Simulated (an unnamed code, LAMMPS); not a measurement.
# Glassy 58SiO2-12Al2O3-15Na2O-15K2O (mol %) (84 atoms): cost and accuracy of settings, part 3 of 4

Aim: see how far forces, energy, pressure and gap of glassy 58SiO2-12Al2O3-15Na2O-15K2O (mol %) (84 atoms) move when the settings change, and what each change costs. A setting counts as converged where the r.m.s. difference of forces stays under 1 % of the r.m.s. force.

unnamed code; Kohn-Sham DFT, PBE, PAW (set soft_2), plane waves.

The cell: 15 Si, 6 Al, 8 Na, 8 K and 47 O. The quench rate of 30 K/ps far exceeds what a furnace or splat quench reaches. The starting topology of bonds comes from the classical model. Only the Γ point is sampled in the main run, in a cell whose shortest periodic width is 11 Å.

So far. Step 6 (Cutoff 200 eV): Forces differ from the reference by 320 meV/Å r.m.s., 26 % of their size, far over a tolerance of 1 %; the energy by +4041 meV/atom, the pressure by +2.6 GPa and the gap by -0.20 eV. The setting is coarser than the default on purpose. Step 7 (Dispersion D4): Forces differ from the reference by 14 meV/Å r.m.s., 1.1 % of their size; the pressure by -1.6 GPa.

## 8. Support functions low

The cell is solved in localised support functions.

This step: Kohn-Sham DFT, PBE, PAW (set soft_2), localised support functions (low) (unnamed code).

The input, input.yaml:

```yaml
crystal:
  lattice:
    - [10.59257, 0.0, 0.0]
    - [0.0, 10.59257, 0.0]
    - [0.0, 0.0, 10.59257]
  atoms:
    [... the 84 atom lines of step 3 ...]
kpoints:
  mp_grid: { grid: [1, 1, 1] }
hamiltonian:
  xc: pbe
scf:
  occupations: { method: fixed }
  eigensolver: { kind: { support_functions: { accuracy: low } } }
  max_iter: 150
output:
  forces: true
  stress: true
  populations: true
  dos:
    method: { smearing: { sigma: 0.15 } }
    de: 0.1
    projected: { site_lists: { Al: [Al], K: [K], Na: [Na], O: [O], Si: [Si] } }
  eigenvalues: true
```

On the command line:

```bash
dft run input.yaml --threads 4 --pin off --max-ram 8192MiB --backend cpu --events-out ev --progress --plain --runs-dir out
```

Numbers of over 12 decimals in the logs are rounded to 6 here.

The log of the run:

```text
Warning: scf.eigensolver.kind.support_functions: disabling space-group detection — the functions' gradient is summed over unrotated k-points, so no spatial operation reduces the k-mesh or symmetrises the density; time reversal is kept, so that k and −k are solved as one point where they differ and the mesh holds both, and exact exchange and, on two spinor components, a DFT+U term hold to it where the run has them: [...]
settings of this run that can trade accuracy for cost: scf.eigensolver.kind.support_functions; scf.eigensolver.kind.support_functions.accuracy: low [...]
[...]
Crystal: 84 atoms, lattice volume = 1188.513 Å³
Basis set: ecut = 420 eV, 23127 PW (Γ), exchange–correlation on 150×150×150 points (8 copies of the dense FFT grid, shifted against one another)
Bands: 303, of which v1, the nominal top of the filled ones, is band 252 counted from 1 (251 counted from 0)
Symmetry: 1 space group operations
k-points: 1
[...]
SCF iter   1: F=—  HF=-63710.263601 eV  |F-HF|=—  |Δ(HF+E_count)|=         —  Δρ=9.38e-2  dr2=1.28e2  ethr=1.00e-1
[...]
SCF iter  12: F=—  HF=-63712.416269 eV  |F-HF|=—  |Δ(HF+E_count)|=   2.92e-3  Δρ=3.59e-5  dr2=2.72e-5  ethr=1.66e-8  κ⁻¹=3.1e-5(r=7)
SCF iter  13: F=-63712.418624 eV  HF=-63712.418624 eV  |F-HF|=2.95e-7  |Δ(HF+E_count)|=   2.35e-3  Δρ=1.19e-5  dr2=3.82e-6  ethr=5.40e-9
SCF 1 converged in 13 iterations: F = -63712.448753 eV  dr2 = 3.82e-6
[...]
output.dos: on the support functions the solved levels are converged up to 7.376 eV from the Fermi level, so that the curves end at 6.521 eV, below the run's highest bands: a larger scf.n_extra_bands or scf.max_iter (beside forces or a stress its default or more) can extend them
SCF converged after 13 iterations
[...]
Free energy (F): -63712.448753 eV
[...]
Internal energy: -63712.448753 eV  (E = F + TS)
E sigma→0 (E₀):  -63712.448753 eV
Fermi energy:    4.094910 eV
[...]
Σ components = -63712.448753   (vs F -63712.448753, Δ=0.00e0)
--- Forces (eV/Å), atoms counted from 1 ---
  atom   1  Si    -1.72557437     1.24487529    -0.17067312
  atom   2  Si    -0.16894084     0.13813645     1.09463712
  atom   3  Si    -1.72695335    -0.60287493    -0.57125403
  atom   4  Si    -1.86060788    -2.28852046     1.64600963
[...]
atom  84  O     -0.68712113    -1.61372344    -1.15081684
  max |Σ_I F_I| component: 3.58e-3 eV/Å
--- Stress (GPa, compression-positive) ---
        6.677118      -0.809415       0.749946
       -0.809408       7.420089      -1.230402
        0.749946      -1.230404       4.938271
  P = ⅓ Tr σ = 6.3452 GPa (63.452 kbar)
--- Band table (eV) ---
[...]
--- Löwdin populations: 84 sites ---
  site symbol       q [e]
     0     Si      2.3118
     1     Si      2.3658
     2     Si      2.3181
[...]
83      O      6.8385
  spilling = 0.009811 (of n_electrons = 504.000000)
[...]
```

It took 2.4 min on 4 threads of Arm Neoverse V1, shared host; peak memory 2.7 GiB.

The program notes that the band table was not solved further than the SCF left it and it switched symmetry off.

Keys that differ from the reference: support_functions.accuracy = "low" and scf.max_iter = 150.

Forces differ from the reference by 0.67 meV/Å r.m.s., 0.055 % of their size, well within a tolerance of 1 %; the energy by -4.4 meV/atom. It took 2.4 min and 13 cycles; the reference's time can't be set against it, since the two runs asked for unlike analyses.

## 9. Accuracy high

The program's preset is set to high. The cutoff stays at 420 eV, so this doesn't test the plane-wave basis.

This step: Kohn-Sham DFT, PBE, PAW (set soft_2), plane waves (unnamed code).

input.yaml, the sections that differ from step 8:

```yaml
scf:
  occupations: { method: fixed }
output:
  forces: true
  stress: true
  populations: true
  dos:
    method: { smearing: { sigma: 0.08 } }
    de: 0.1
    projected: { site_lists: { Al: [Al], K: [K], Na: [Na], O: [O], Si: [Si] } }
  eigenvalues: true
accuracy: high
# crystal, kpoints, hamiltonian: as in step 8
```

The log of the run:

```text
[...]
Crystal: 84 atoms, lattice volume = 1188.513 Å³
Basis set: ecut = 420 eV, 23127 PW (Γ), exchange–correlation on 162×162×162 points (8 copies of the dense FFT grid, shifted against one another)
Bands: 336, of which v1, the nominal top of the filled ones, is band 252 counted from 1 (251 counted from 0)
Symmetry: 1 space group operations
[...]
k-points: 1
[...]
SCF iter   1: F=—  HF=-63712.086810 eV  |F-HF|=—  |Δ(HF+E_count)|=         —  Δρ=2.03e-3  dr2=1.09e-1  ethr=1.77e-3  ⟨swp⟩=4.0  Hψ=1277  notcnv=0  defer=82
[...]
SCF iter  11: F=—  HF=-63712.079038 eV  |F-HF|=—  |Δ(HF+E_count)|=   4.30e-9  Δρ=5.53e-7  dr2=3.88e-9  ethr=7.27e-12  ⟨swp⟩=2.0  Hψ=472  notcnv=0
SCF iter  12: F=-63712.079038 eV  HF=-63712.079038 eV  |F-HF|=2.91e-11  |Δ(HF+E_count)|=   3.83e-9  Δρ=2.65e-7  dr2=6.86e-10  ethr=1.00e-12  ⟨swp⟩=5.0  Hψ=1212  notcnv=0
SCF 1 converged in 12 iterations: F = -63712.079038 eV  dr2 = 6.86e-10
[...]
SCF converged after 12 iterations
Free energy (F): -63712.079038 eV
[...]
Internal energy: -63712.079038 eV  (E = F + TS)
E sigma→0 (E₀):  -63712.079038 eV
Fermi energy:    4.095089 eV
[...]
Σ components = -63712.079038   (vs F -63712.079038, Δ=0.00e0)
--- Forces (eV/Å), atoms counted from 1 ---
  atom   1  Si    -1.72525791     1.24517624    -0.17154322
  atom   2  Si    -0.16882752     0.13721076     1.09466065
  atom   3  Si    -1.72735399    -0.60281561    -0.57018657
  atom   4  Si    -1.86048957    -2.28890667     1.64658317
[...]
atom  84  O     -0.68656599    -1.61266392    -1.14921891
  max |Σ_I F_I| component: 4.96e-5 eV/Å
--- Stress (GPa, compression-positive) ---
        6.671637      -0.809997       0.749866
       -0.809992       7.413970      -1.230696
        0.749866      -1.230698       4.932960
  P = ⅓ Tr σ = 6.3395 GPa (63.395 kbar)
--- Band table (eV) ---
[...]
--- Löwdin populations: 84 sites ---
  site symbol       q [e]
     0     Si      2.3112
     1     Si      2.3651
     2     Si      2.3176
[...]
83      O      6.8391
  spilling = 0.009779 (of n_electrons = 504.000000)
```

It took 21 s on 4 threads; peak memory 1.5 GiB; 81 s of CPU time.

Forces differ from the reference by 0.012 meV/Å r.m.s., 0.001 % of their size, well within a tolerance of 1 %.

## 10. K-mesh 2×2×2

A denser mesh tests the sampling of the Brillouin zone.

input.yaml, the sections that differ from step 9:

```yaml
kpoints:
  mp_grid: { grid: [2, 2, 2] }
output:
  forces: true
  stress: true
  populations: true
  dos:
    method: { smearing: { sigma: 0.1 } }
    de: 0.1
    projected: { site_lists: { Al: [Al], K: [K], Na: [Na], O: [O], Si: [Si] } }
  eigenvalues: true
# crystal, hamiltonian, scf: as in step 9
# accuracy: removed
```

The log of the run:

```text
[...]
Crystal: 84 atoms, lattice volume = 1188.513 Å³
Basis set: ecut = 420 eV, 23127 PW (Γ), exchange–correlation on 144×144×144 points (8 copies of the dense FFT grid, shifted against one another)
Bands: 336, of which v1, the nominal top of the filled ones, is band 252 counted from 1 (251 counted from 0)
Symmetry: 1 space group operations
[...]
k-points: 8
[...]
SCF iter   1: F=—  HF=-63712.201632 eV  |F-HF|=—  |Δ(HF+E_count)|=         —  Δρ=2.02e-3  dr2=1.07e-1  ethr=1.77e-3  ⟨swp⟩=4.4  Hψ=9855  notcnv=0  defer=653
[...]
SCF iter   9: F=—  HF=-63712.187503 eV  |F-HF|=—  |Δ(HF+E_count)|=   5.87e-7  Δρ=3.43e-6  dr2=1.45e-7  ethr=4.21e-10  ⟨swp⟩=2.0  Hψ=3501  notcnv=0  defer=651
SCF iter  10: F=-63712.187504 eV  HF=-63712.187504 eV  |F-HF|=7.14e-9  |Δ(HF+E_count)|=   1.63e-7  Δρ=1.67e-6  dr2=2.89e-8  ethr=1.98e-11  ⟨swp⟩=18.2  Hψ=17738  notcnv=0
SCF 1 converged in 10 iterations: F = -63712.187504 eV  dr2 = 2.89e-8
[...]
SCF converged after 10 iterations
Free energy (F): -63712.187504 eV
[...]
Internal energy: -63712.187504 eV  (E = F + TS)
E sigma→0 (E₀):  -63712.187504 eV
Fermi energy:    4.096818 eV
[...]
Σ components = -63712.187504   (vs F -63712.187504, Δ=0.00e0)
--- Forces (eV/Å), atoms counted from 1 ---
  atom   1  Si    -1.72124908     1.24832328    -0.17172994
  atom   2  Si    -0.16659232     0.13737705     1.09484200
  atom   3  Si    -1.72379865    -0.60211909    -0.56768923
  atom   4  Si    -1.86451517    -2.28537428     1.64366525
[...]
atom  84  O     -0.68281722    -1.61626721    -1.14675838
  max |Σ_I F_I| component: 4.84e-5 eV/Å
--- Stress (GPa, compression-positive) ---
        6.683733      -0.808759       0.749727
       -0.808753       7.420123      -1.226348
        0.749727      -1.226350       4.939569
  P = ⅓ Tr σ = 6.3478 GPa (63.478 kbar)
--- Band table (eV; the first three rows and the last of 8) ---
[...]
--- Löwdin populations: 84 sites ---
  site symbol       q [e]
     0     Si      2.3116
     1     Si      2.3650
     2     Si      2.3178
[...]
83      O      6.8384
  spilling = 0.009770 (of n_electrons = 504.000000)
```

The job ended after 3.4 min (4 threads; peak memory 7.2 GiB; 13 min of CPU time).

Forces differ from the reference by 3.9 meV/Å r.m.s., 0.32 % of their size, within a tolerance of 1 %; the energy by -1.3 meV/atom. It took 3.4 min and 10 cycles; the reference's time can't be set against it, since the two runs asked for unlike analyses.

## 11. Functional r2SCAN (500 eV)

The meta-GGA r2SCAN uses the kinetic energy density as well as the density and its gradient. Besides, the cutoff goes from 420 to 500 eV.

This step: Kohn-Sham DFT, r2SCAN, PAW (set soft_2), plane waves (unnamed code).

input.yaml, as its differences from that of step 10:

```diff
@@ -8,5 +8,5 @@
 kpoints:
-  mp_grid: { grid: [2, 2, 2] }
+  mp_grid: { grid: [1, 1, 1] }
 hamiltonian:
-  xc: pbe
+  xc: r2scan
 scf:
@@ -16,3 +16,3 @@
   stress: true
-  populations: true
+  populations: intrinsic
   dos:
```

The log of the run:

```text
[...]
Crystal: 84 atoms, lattice volume = 1188.513 Å³
Basis set: ecut = 500 eV, 30095 PW (Γ), exchange–correlation on 320×320×320 points (64 copies of the dense FFT grid, shifted against one another)
Bands: 336, of which v1, the nominal top of the filled ones, is band 252 counted from 1 (251 counted from 0)
Symmetry: 1 space group operations
[...]
k-points: 1
[...]
SCF iter   1: F=—  HF=-63899.421488 eV  |F-HF|=—  |Δ(HF+E_count)|=         —  Δρ=7.68e-3  dr2=7.27e-1  dr2_τ=5.58e0  ethr=1.77e-3  ⟨swp⟩=4.0  Hψ=1247  notcnv=0  defer=81
[...]
SCF iter   9: F=—  HF=-63901.548163 eV  |F-HF|=—  |Δ(HF+E_count)|=   5.90e-7  Δρ=2.85e-6  dr2=1.08e-7  dr2_τ=1.02e-8  ethr=2.06e-10  ⟨swp⟩=2.0  Hψ=495  notcnv=0  defer=77
SCF iter  10: F=-63901.548163 eV  HF=-63901.548163 eV  |F-HF|=1.30e-8  |Δ(HF+E_count)|=   1.18e-7  Δρ=1.90e-6  dr2=3.70e-8  dr2_τ=4.72e-9  ethr=1.98e-11  ⟨swp⟩=18.0  Hψ=2146  notcnv=0
SCF 1 converged in 10 iterations: F = -63901.548163 eV  dr2 = 3.70e-8
[...]
SCF converged after 10 iterations
Free energy (F): -63901.548163 eV
[...]
Internal energy: -63901.548163 eV  (E = F + TS)
E sigma→0 (E₀):  -63901.548163 eV
Fermi energy:    3.708013 eV
[...]
Σ components = -63901.548163   (vs F -63901.548163, Δ=0.00e0)
--- Forces (eV/Å), atoms counted from 1 ---
  atom   1  Si    -1.81425643     1.15116700    -0.14313352
  atom   2  Si    -0.26444799     0.07774989     1.03078983
  atom   3  Si    -1.79177048    -0.68964572    -0.55995049
  atom   4  Si    -1.86174418    -2.35804216     1.73537236
[...]
atom  84  O     -0.88634133    -1.56282352    -1.11633457
  max |Σ_I F_I| component: 2.03e-4 eV/Å
--- Stress (GPa, compression-positive) ---
        2.805015      -0.858543       0.815844
       -0.858535       3.461657      -1.201037
        0.815847      -1.201041       0.862346
  P = ⅓ Tr σ = 2.3763 GPa (23.763 kbar)
--- Band table (eV) ---
[...]
--- intrinsic populations: 84 sites ---
  site symbol       q [e]
     0     Si      2.2592
     1     Si      2.3097
     2     Si      2.2661
[...]
83      O      6.9681
  spilling = 0.000000 (of n_electrons = 504.000000)
```

Run time: 51 s. Hardware: 4 threads; peak memory 3.1 GiB.

Forces differ from the reference by 141 meV/Å r.m.s., 11 % of their size; the pressure by -4.0 GPa and the gap by +0.43 eV. It took 51 s and 10 cycles; the reference's time can't be set against it, since the two runs asked for unlike analyses.

## 12. The ladder side by side

Each row is set against the plane-wave reference (Kohn-Sham DFT, PBE, PAW (set soft_2), plane waves; r.m.s. force component 1.23 eV/Å). Energies are set beside the reference only for runs with its functional, potentials and electron count. The program adds a Pulay correction for the finite basis to its stress, so pressure follows the cutoff otherwise than in a code without one. Times are for 4 threads of Arm Neoverse V1, shared host. The reference's time includes ELF and grids, which some other runs skip.

| run | Δ force, r.m.s. (meV/Å) | share of r.m.s. force (%) | Δ energy (meV/atom) | Δ pressure (GPa) | Δ gap (eV) | cycles | time | host memory (GiB) |
| --- | --- | --- | --- | --- | --- | --- | --- | --- |
| reference | - | - | - | - | - | 10 | 19 s | 1.4 |
| functional HSE06 | 174 | 14.1 | - | -3.79 | 1.47 | 16 | 4.4 min | 3.4 |
| cutoff 500 eV | 0.539 | 0.0439 | -3.04 | 0.0136 | 8.0e-4 | 10 | 23 s | 1.8 |
| cutoff 200 eV | 320 | 26.0 | 4041 | 2.63 | -0.204 | 11 | 8.7 s | 0.68 |
| dispersion D4 | 13.9 | 1.13 | - | -1.58 | 0 | 10 | 19 s | 1.4 |
| support functions low | 0.674 | 0.0549 | -4.40 | 0.0057 | 8.0e-4 | 13 | 2.4 min | 2.7 |
| accuracy high | 0.012 | 0.001 | 0 | 0 | 1.0e-4 | 12 | 21 s | 1.5 |
| k-mesh 2×2×2 | 3.91 | 0.318 | -1.29 | 0.0083 | -0.0012 | 10 | 3.4 min | 7.2 |
| functional r2SCAN (500 eV) | 141 | 11.5 | - | -3.96 | 0.430 | 10 | 51 s | 3.1 |

[end of part 3 of 4]

[Logs are printed without paths, hosts, clocks, repeated set-up lines and the standing remarks that a program may print on its own settings, such as how far it seeks lower states.]

[Hosts, paths, dates, database ids (printed as entryN), source tags and the programs' standing remarks are cut or masked in the printed files.]
